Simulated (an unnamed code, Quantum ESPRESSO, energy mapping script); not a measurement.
# CrTe in the rock-salt structure: exchange couplings from total energies

Wanted: the magnetic order of CrTe in the rock-salt structure, its couplings and an estimate of its ordering temperature, by PBE, QE, GBRV.

Calculated with Quantum ESPRESSO 7.5; PBE; plane waves, collinear spin, no spin–orbit coupling.

## (1) Set-up

The structure is cubic, space group Fm-3m (No. 225). Conventional cell: a = 5.752 Å, b = 5.752 Å, c = 5.752 Å, α = 90.00°, β = 90.00°, γ = 90.00°. Cr has 6 Te at 2.88 Å nearest. Nearest to Te lie 6 Cr at 2.88 Å. rocksalt prototype, lattice guessed from radii. Farther neighbours and most contacts between anions are not listed.

This cell was built for the study (rocksalt prototype, lattice guessed from radii), not taken from an experiment; the compound need not form in this structure.

The cell was relaxed beforehand in the unnamed code under PBEsol with U = 3.68 eV on Cr d, ortho-atomic projectors, from parallel moments.

A plain semilocal functional is the cheapest rung. It tends to spread open shells too far. These runs use Quantum ESPRESSO.

## (2) Order 1: parallel, cell A of 4 atoms

The parallel order is the zero of energy for this cell and mesh.

The potential files are GBRV's for PBE; pw.x takes the functional from them.

Input file pw.in:

```
&control
  calculation = 'scf'
  prefix = 'pw'
  outdir = './tmp/'
  pseudo_dir = './pseudo/'
  verbosity = 'low'
/
&system
  ibrav = 0
  nat = 4
  ntyp = 2
  ecutwfc = 45
  ecutrho = 360
  nbnd = 35
  occupations = 'smearing'
  smearing = 'fd'
  degauss = 0.00367493
  nspin = 2
  starting_magnetization(1) = 0.2143
/
&electrons
  conv_thr = 1.0e-08
  electron_maxstep = 120
  mixing_beta = 0.3
  mixing_mode = 'plain'
/
ATOMIC_SPECIES
  Cr 51.9961 Cr.upf
  Te 127.6000 Te.upf
CELL_PARAMETERS angstrom
  0.00000000 -2.87601609 -2.87601609
  -2.87601609 0.00000000 -2.87601609
  2.87601609 2.87601609 -5.75203218
ATOMIC_POSITIONS crystal
  Cr 0.50000000 0.50000000 0.50000000
  Cr 0.00000000 0.00000000 0.00000000
  Te 0.75000000 0.75000000 0.75000000
  Te 0.25000000 0.25000000 0.25000000
K_POINTS automatic
  10 10 10 0 0 0
```

On the command line:

```bash
$ OMP_NUM_THREADS=1 mpirun -n 8 pw.x -nk 8 -in pw.in > pw.out
```

The log of the run:

```text
Program PWSCF v.7.5 starts
[...]
unit-cell volume          =     642.1412 (a.u.)^3
     number of atoms/cell      =            4
[...]
number of electrons       =        40.00
     number of Kohn-Sham states=           35
     kinetic-energy cutoff     =      45.0000  Ry
     charge density cutoff     =     360.0000  Ry
     scf convergence threshold =      1.0E-08
[...]
Exchange-correlation= SLA  PW   PBE  PBE
[...]
atomic species   magnetization
[...]
12 Sym. Ops., with inversion, found
[...]
number of k points=   116  Fermi-Dirac smearing, width (Ry)=  0.0037
[...]
iteration #  1     ecut=    45.00 Ry     beta= 0.30
[...]
total energy              =    -403.20935744 Ry
     estimated scf accuracy    <       2.47565356 Ry
     total magnetization       =     6.17 Bohr mag/cell
     absolute magnetization    =     6.19 Bohr mag/cell
     iteration #  2     ecut=    45.00 Ry     beta= 0.30
[...]
total energy              =    -403.77064323 Ry
     estimated scf accuracy    <       1.22544992 Ry
     total magnetization       =     7.50 Bohr mag/cell
     absolute magnetization    =     7.89 Bohr mag/cell
     iteration #  3     ecut=    45.00 Ry     beta= 0.30
[...]
total energy              =    -403.96033004 Ry
     estimated scf accuracy    <       0.03036692 Ry
     total magnetization       =     7.77 Bohr mag/cell
     absolute magnetization    =     8.01 Bohr mag/cell
     iteration #  4     ecut=    45.00 Ry     beta= 0.30
[...]
total energy              =    -403.98035994 Ry
     estimated scf accuracy    <       0.01288720 Ry
     total magnetization       =     7.89 Bohr mag/cell
     absolute magnetization    =     8.20 Bohr mag/cell
     iteration #  5     ecut=    45.00 Ry     beta= 0.30
[...]
total energy              =    -403.98310550 Ry
     estimated scf accuracy    <       0.00464610 Ry
     total magnetization       =     7.98 Bohr mag/cell
     absolute magnetization    =     8.44 Bohr mag/cell
     iteration #  6     ecut=    45.00 Ry     beta= 0.30
[...]
total energy              =    -403.98452883 Ry
     estimated scf accuracy    <       0.00172001 Ry
     total magnetization       =     7.98 Bohr mag/cell
     absolute magnetization    =     8.46 Bohr mag/cell
     iteration #  7     ecut=    45.00 Ry     beta= 0.30
[...]
total energy              =    -403.98489972 Ry
     estimated scf accuracy    <       0.00009022 Ry
     total magnetization       =     7.99 Bohr mag/cell
     absolute magnetization    =     8.51 Bohr mag/cell
     iteration #  8     ecut=    45.00 Ry     beta= 0.30
[...]
total energy              =    -403.98497340 Ry
     estimated scf accuracy    <       0.00000988 Ry
     total magnetization       =     7.99 Bohr mag/cell
     absolute magnetization    =     8.54 Bohr mag/cell
     iteration #  9     ecut=    45.00 Ry     beta= 0.30
[...]
total energy              =    -403.98498671 Ry
     estimated scf accuracy    <       0.00000290 Ry
     total magnetization       =     7.99 Bohr mag/cell
     absolute magnetization    =     8.56 Bohr mag/cell
     iteration # 10     ecut=    45.00 Ry     beta= 0.30
[...]
total energy              =    -403.98498787 Ry
     estimated scf accuracy    <       0.00000019 Ry
     total magnetization       =     7.99 Bohr mag/cell
     absolute magnetization    =     8.57 Bohr mag/cell
     iteration # 11     ecut=    45.00 Ry     beta= 0.30
[...]
total energy              =    -403.98498803 Ry
     estimated scf accuracy    <       0.00000009 Ry
     total magnetization       =     7.99 Bohr mag/cell
     absolute magnetization    =     8.57 Bohr mag/cell
     iteration # 12     ecut=    45.00 Ry     beta= 0.30
[...]
Magnetic moment per site  (integrated on atomic sphere of radius R)
     atom   1 (R=0.292)  charge= 12.6425  magn=  3.7670
     atom   2 (R=0.292)  charge= 12.6423  magn=  3.7669
     atom   3 (R=0.292)  charge=  3.6577  magn= -0.1192
     atom   4 (R=0.292)  charge=  3.6577  magn= -0.1192
     End of self-consistent calculation
     Number of k-points >= 100: set verbosity='high' to print the bands.
     the Fermi energy is     9.3691 ev
!    total energy              =    -403.98498811 Ry
     estimated scf accuracy    <          5.0E-09 Ry
     smearing contrib. (-TS)   =      -0.00102941 Ry
     internal energy E=F+TS    =    -403.98395870 Ry
     The total energy is F=E-TS. E is the sum of the following terms:
     one-electron contribution =    -227.65412967 Ry
     hartree contribution      =     127.35393143 Ry
     xc contribution           =     -74.28357182 Ry
     ewald contribution        =    -229.40018865 Ry
     total magnetization       =     7.99 Bohr mag/cell
     absolute magnetization    =     8.57 Bohr mag/cell
     convergence has been achieved in  12 iterations
=------------------------------------------------------------------------------=
   JOB DONE.
=------------------------------------------------------------------------------=
```

Elapsed: 61 s, on 8 MPI ranks of Arm Neoverse V2, shared host; peak memory 1.4 GiB.

Spin moment in the sphere by atom:

```csv
atom,spin moment in the sphere (μB)
Cr1,3.77
Cr2,3.77
Te3,-0.12
Te4,-0.12
```

The run ends ferromagnetic.

## (3) Run 2 (compensated +−; cell A, 4 atoms)

This order reverses 6 of the 12 neighbours at 4.07 Å, 6 of the 6 neighbours at 5.75 Å and 12 of the 24 neighbours at 7.04 Å, counted for an average magnetic atom.

pw.in: that of step 2 with these lines changed.

```diff
@@ -10,6 +10,6 @@
   nat = 4
-  ntyp = 2
+  ntyp = 3
   ecutwfc = 45
   ecutrho = 360
-  nbnd = 35
+  nbnd = 31
   occupations = 'smearing'
@@ -19,2 +19,3 @@
   starting_magnetization(1) = 0.2143
+  starting_magnetization(2) = -0.2143
 /
@@ -27,3 +28,4 @@
 ATOMIC_SPECIES
-  Cr 51.9961 Cr.upf
+  Cr1 51.9961 Cr.upf
+  Cr2 51.9961 Cr.upf
   Te 127.6000 Te.upf
@@ -34,4 +36,4 @@
 ATOMIC_POSITIONS crystal
-  Cr 0.50000000 0.50000000 0.50000000
-  Cr 0.00000000 0.00000000 0.00000000
+  Cr1 0.50000000 0.50000000 0.50000000
+  Cr2 0.00000000 0.00000000 0.00000000
   Te 0.75000000 0.75000000 0.75000000
```

The log of the run:

```text
[banner, memory and clock lines left out]
Program PWSCF v.7.5 starts
[...]
unit-cell volume          =     642.1412 (a.u.)^3
     number of atoms/cell      =            4
[...]
number of electrons       =        40.00
     number of Kohn-Sham states=           31
     kinetic-energy cutoff     =      45.0000  Ry
     charge density cutoff     =     360.0000  Ry
     scf convergence threshold =      1.0E-08
[...]
Exchange-correlation= SLA  PW   PBE  PBE
[...]
atomic species   magnetization
[...]
12 Sym. Ops., with inversion, found
[...]
number of k points=   116  Fermi-Dirac smearing, width (Ry)=  0.0037
[...]
iteration #  1     ecut=    45.00 Ry     beta= 0.30
[...]
total energy              =    -403.21983189 Ry
     estimated scf accuracy    <       2.41740790 Ry
     total magnetization       =     0.00 Bohr mag/cell
     absolute magnetization    =     5.85 Bohr mag/cell
     iteration #  2     ecut=    45.00 Ry     beta= 0.30
[...]
total energy              =    -403.74398089 Ry
     estimated scf accuracy    <       1.12730207 Ry
     total magnetization       =    -0.00 Bohr mag/cell
     absolute magnetization    =     7.40 Bohr mag/cell
     iteration #  3     ecut=    45.00 Ry     beta= 0.30
[...]
total energy              =    -403.92373802 Ry
     estimated scf accuracy    <       0.02829487 Ry
     total magnetization       =    -0.00 Bohr mag/cell
     absolute magnetization    =     7.41 Bohr mag/cell
[...]
total energy              =    -403.94298889 Ry
[...]
iteration # 11     ecut=    45.00 Ry     beta= 0.30
[...]
total energy              =    -403.94298933 Ry
     estimated scf accuracy    <       0.00000008 Ry
     total magnetization       =     0.00 Bohr mag/cell
     absolute magnetization    =     7.89 Bohr mag/cell
     iteration # 12     ecut=    45.00 Ry     beta= 0.30
[...]
Magnetic moment per site  (integrated on atomic sphere of radius R)
     atom   1 (R=0.292)  charge= 12.6287  magn=  3.5613
     atom   2 (R=0.292)  charge= 12.6285  magn= -3.5612
     atom   3 (R=0.292)  charge=  3.6572  magn=  0.0000
     atom   4 (R=0.292)  charge=  3.6572  magn=  0.0000
     End of self-consistent calculation
     Number of k-points >= 100: set verbosity='high' to print the bands.
     the Fermi energy is     9.4004 ev
!    total energy              =    -403.94298941 Ry
     estimated scf accuracy    <          6.2E-09 Ry
     smearing contrib. (-TS)   =      -0.00265854 Ry
     internal energy E=F+TS    =    -403.94033087 Ry
     The total energy is F=E-TS. E is the sum of the following terms:
     one-electron contribution =    -227.48799674 Ry
     hartree contribution      =     127.16125125 Ry
     xc contribution           =     -74.21339674 Ry
     ewald contribution        =    -229.40018865 Ry
     total magnetization       =     0.00 Bohr mag/cell
     absolute magnetization    =     7.89 Bohr mag/cell
     convergence has been achieved in  12 iterations
```

Wall time 55 s (8 MPI ranks); peak memory 1.4 GiB.

Spin moment in the sphere by atom:

```csv
atom,spin moment in the sphere (μB)
Cr1,3.56
Cr2,-3.56
Te3,0.00
Te4,0.00
```

The run ends antiferromagnetic, 291.25 meV a magnetic atom above the parallel order of its cell (energies taken at zero occupation width, not the printed F).

## (4) Parallel start in cell B (4 atoms)

The parallel order again, as the reference for this cell.

This run holds the same structure in another cell (c 7.045 → 5.752 Å, α 73.2 → 90.0°, β 73.2 → 90.0°, γ 60.0 → 90.0°).

Input file pw.in:

```
&control
  calculation = 'scf'
  prefix = 'pw'
  outdir = './tmp/'
  pseudo_dir = './pseudo/'
  verbosity = 'low'
/
&system
  ibrav = 0
  nat = 4
  ntyp = 2
  ecutwfc = 45
  ecutrho = 360
  nbnd = 35
  occupations = 'smearing'
  smearing = 'fd'
  degauss = 0.00367493
  nspin = 2
  starting_magnetization(1) = 0.2143
/
&electrons
  conv_thr = 1.0e-08
  electron_maxstep = 120
  mixing_beta = 0.3
  mixing_mode = 'plain'
/
ATOMIC_SPECIES
  Cr 51.9961 Cr.upf
  Te 127.6000 Te.upf
CELL_PARAMETERS angstrom
  0.00000000 -2.87601609 -2.87601609
  0.00000000 2.87601609 -2.87601609
  5.75203218 0.00000000 0.00000000
ATOMIC_POSITIONS crystal
  Cr 0.50000000 0.50000000 0.50000000
  Cr 0.00000000 0.00000000 0.00000000
  Te 0.50000000 0.50000000 0.00000000
  Te 0.00000000 0.00000000 0.50000000
K_POINTS automatic
  8 8 6 0 0 0
```

The log of the run:

```text
[banner, memory and clock lines left out]
Program PWSCF v.7.5 starts
[...]
unit-cell volume          =     642.1412 (a.u.)^3
     number of atoms/cell      =            4
[...]
number of electrons       =        40.00
     number of Kohn-Sham states=           35
     kinetic-energy cutoff     =      45.0000  Ry
     charge density cutoff     =     360.0000  Ry
[...]
internal energy E=F+TS    =    -403.98388139 Ry
     The total energy is F=E-TS. E is the sum of the following terms:
     one-electron contribution =    -227.65712532 Ry
     hartree contribution      =     127.35671630 Ry
     xc contribution           =     -74.28328372 Ry
     ewald contribution        =    -229.40018865 Ry
     total magnetization       =     7.99 Bohr mag/cell
     absolute magnetization    =     8.57 Bohr mag/cell
     convergence has been achieved in  12 iterations
[key lines of the parts left out:]
!    total energy              =    -403.98499810 Ry
the Fermi energy is     9.3711 ev
```

Elapsed: 30 s, on 8 MPI ranks; peak memory 1.2 GiB.

The run ends ferromagnetic. For each magnetic atom its energy differs from the parallel run of the first cell by 0.23 meV, an error that one common reference would have brought in.

## (5) Compensated +− start in cell B (4 atoms)

This order reverses 8 of the 12 neighbours at 4.07 Å, 0 of the 6 neighbours at 5.75 Å and 16 of the 24 neighbours at 7.04 Å, counted for an average magnetic atom.

pw.in: that of step 4 with these lines changed.

```diff
@@ -10,6 +10,6 @@
   nat = 4
-  ntyp = 2
+  ntyp = 3
   ecutwfc = 45
   ecutrho = 360
-  nbnd = 35
+  nbnd = 31
   occupations = 'smearing'
@@ -19,2 +19,3 @@
   starting_magnetization(1) = 0.2143
+  starting_magnetization(2) = -0.2143
 /
@@ -27,3 +28,4 @@
 ATOMIC_SPECIES
-  Cr 51.9961 Cr.upf
+  Cr1 51.9961 Cr.upf
+  Cr2 51.9961 Cr.upf
   Te 127.6000 Te.upf
@@ -34,4 +36,4 @@
 ATOMIC_POSITIONS crystal
-  Cr 0.50000000 0.50000000 0.50000000
-  Cr 0.00000000 0.00000000 0.00000000
+  Cr1 0.50000000 0.50000000 0.50000000
+  Cr2 0.00000000 0.00000000 0.00000000
   Te 0.50000000 0.50000000 0.00000000
```

The log of the run:

```text
[banner, memory and clock lines left out]
Program PWSCF v.7.5 starts
[...]
unit-cell volume          =     642.1412 (a.u.)^3
     number of atoms/cell      =            4
[...]
number of electrons       =        40.00
     number of Kohn-Sham states=           31
     kinetic-energy cutoff     =      45.0000  Ry
     charge density cutoff     =     360.0000  Ry
[...]
internal energy E=F+TS    =    -403.98041699 Ry
     The total energy is F=E-TS. E is the sum of the following terms:
     one-electron contribution =    -227.58594302 Ry
     hartree contribution      =     127.26131732 Ry
     xc contribution           =     -74.25560264 Ry
     ewald contribution        =    -229.40018865 Ry
     total magnetization       =     0.00 Bohr mag/cell
     absolute magnetization    =     8.26 Bohr mag/cell
     convergence has been achieved in  12 iterations
[key lines of the parts left out:]
!    total energy              =    -403.98153220 Ry
the Fermi energy is     9.2504 ev
```

Wall time 28 s (8 MPI ranks); peak memory 1.2 GiB; 3.7 min of CPU time.

The run ends antiferromagnetic, 23.57 meV a magnetic atom above the parallel order of its cell (energies taken at zero occupation width, not the printed F).

## (6) Run 5 (parallel; cell C, 6 atoms)

A new cell needs its own zero of energy.

Input file pw.in:

```
&control
  calculation = 'scf'
  prefix = 'pw'
  outdir = './tmp/'
  pseudo_dir = './pseudo/'
  verbosity = 'low'
/
&system
  ibrav = 0
  nat = 6
  ntyp = 2
  ecutwfc = 45
  ecutrho = 360
  nbnd = 50
  occupations = 'smearing'
  smearing = 'fd'
  degauss = 0.00367493
  nspin = 2
  starting_magnetization(1) = 0.2143
/
&electrons
  conv_thr = 1.5e-08
  electron_maxstep = 120
  mixing_beta = 0.3
  mixing_mode = 'plain'
/
ATOMIC_SPECIES
  Cr 51.9961 Cr.upf
  Te 127.6000 Te.upf
CELL_PARAMETERS angstrom
  0.00000000 2.87601609 2.87601609
  -2.87601609 0.00000000 -2.87601609
  -5.75203218 -5.75203218 5.75203218
ATOMIC_POSITIONS crystal
  Cr 0.00000000 0.00000000 0.00000000
  Cr 0.33333333 0.66666667 0.66666667
  Cr 0.66666667 0.33333333 0.33333333
  Te 0.66666667 0.33333333 0.83333333
  Te 0.00000000 0.00000000 0.50000000
  Te 0.33333333 0.66666667 0.16666667
K_POINTS automatic
  10 10 4 0 0 0
```

The log of the run:

```text
[banner, memory and clock lines left out]
Program PWSCF v.7.5 starts
[...]
unit-cell volume          =     963.2118 (a.u.)^3
     number of atoms/cell      =            6
[...]
number of electrons       =        60.00
     number of Kohn-Sham states=           50
     kinetic-energy cutoff     =      45.0000  Ry
     charge density cutoff     =     360.0000  Ry
[...]
internal energy E=F+TS    =    -605.97613333 Ry
     The total energy is F=E-TS. E is the sum of the following terms:
     one-electron contribution =    -341.48008352 Ry
     hartree contribution      =     191.02931747 Ry
     xc contribution           =    -111.42508430 Ry
     ewald contribution        =    -344.10028297 Ry
     total magnetization       =    11.99 Bohr mag/cell
     absolute magnetization    =    12.85 Bohr mag/cell
     convergence has been achieved in  13 iterations
[key lines of the parts left out:]
!    total energy              =    -605.97756639 Ry
the Fermi energy is     9.3732 ev
```

Run time: 73 s. Hardware: 8 MPI ranks; peak memory 1.7 GiB.

The run ends ferromagnetic. For each magnetic atom its energy differs from the parallel run of the first cell by -0.63 meV, an error that one common reference would have brought in.

## (7) Run 6 (uncompensated ++−; cell C, 6 atoms)

This order reverses 4 of the 12 neighbours at 4.07 Å, 4 of the 6 neighbours at 5.75 Å and 12 of the 24 neighbours at 7.04 Å, counted for an average magnetic atom.

pw.in: that of step 6 with these lines changed.

```diff
@@ -10,6 +10,6 @@
   nat = 6
-  ntyp = 2
+  ntyp = 3
   ecutwfc = 45
   ecutrho = 360
-  nbnd = 50
+  nbnd = 47
   occupations = 'smearing'
@@ -19,2 +19,3 @@
   starting_magnetization(1) = 0.2143
+  starting_magnetization(2) = -0.2143
 /
@@ -27,3 +28,4 @@
 ATOMIC_SPECIES
-  Cr 51.9961 Cr.upf
+  Cr1 51.9961 Cr.upf
+  Cr2 51.9961 Cr.upf
   Te 127.6000 Te.upf
@@ -34,5 +36,5 @@
 ATOMIC_POSITIONS crystal
-  Cr 0.00000000 0.00000000 0.00000000
-  Cr 0.33333333 0.66666667 0.66666667
-  Cr 0.66666667 0.33333333 0.33333333
+  Cr1 0.00000000 0.00000000 0.00000000
+  Cr1 0.33333333 0.66666667 0.66666667
+  Cr2 0.66666667 0.33333333 0.33333333
   Te 0.66666667 0.33333333 0.83333333
```

The log of the run:

```text
[banner, memory and clock lines left out]
Program PWSCF v.7.5 starts
[...]
unit-cell volume          =     963.2118 (a.u.)^3
     number of atoms/cell      =            6
[...]
number of electrons       =        60.00
     number of Kohn-Sham states=           47
     kinetic-energy cutoff     =      45.0000  Ry
     charge density cutoff     =     360.0000  Ry
[...]
internal energy E=F+TS    =    -605.93393728 Ry
     The total energy is F=E-TS. E is the sum of the following terms:
     one-electron contribution =    -341.33474369 Ry
     hartree contribution      =     190.86840882 Ry
     xc contribution           =    -111.36731944 Ry
     ewald contribution        =    -344.10028297 Ry
     total magnetization       =     4.25 Bohr mag/cell
     absolute magnetization    =    12.27 Bohr mag/cell
     convergence has been achieved in  13 iterations
[key lines of the parts left out:]
!    total energy              =    -605.93697584 Ry
the Fermi energy is     9.3165 ev
```

Run time: 69 s. Hardware: 8 MPI ranks; peak memory 1.7 GiB.

The run ends ferrimagnetic, 187.73 meV a magnetic atom above the parallel order of its cell (energies taken at zero occupation width, not the printed F).

[end of part 1 of 2]

[Logs and program files are shortened in this print: banners, set-up blocks, solver, clock and traceback lines can be left out without a mark of their own.]

[Logs are printed without paths, hosts, clocks, repeated set-up lines and the standing remarks that a program may print on its own settings, such as how far it seeks lower states.]

[Hosts, paths, dates, database ids (printed as entryN), source tags and the programs' standing remarks are cut or masked in the printed files.]

[Where a cell is said to come from a database of computed structures, the database is the Materials Project.]
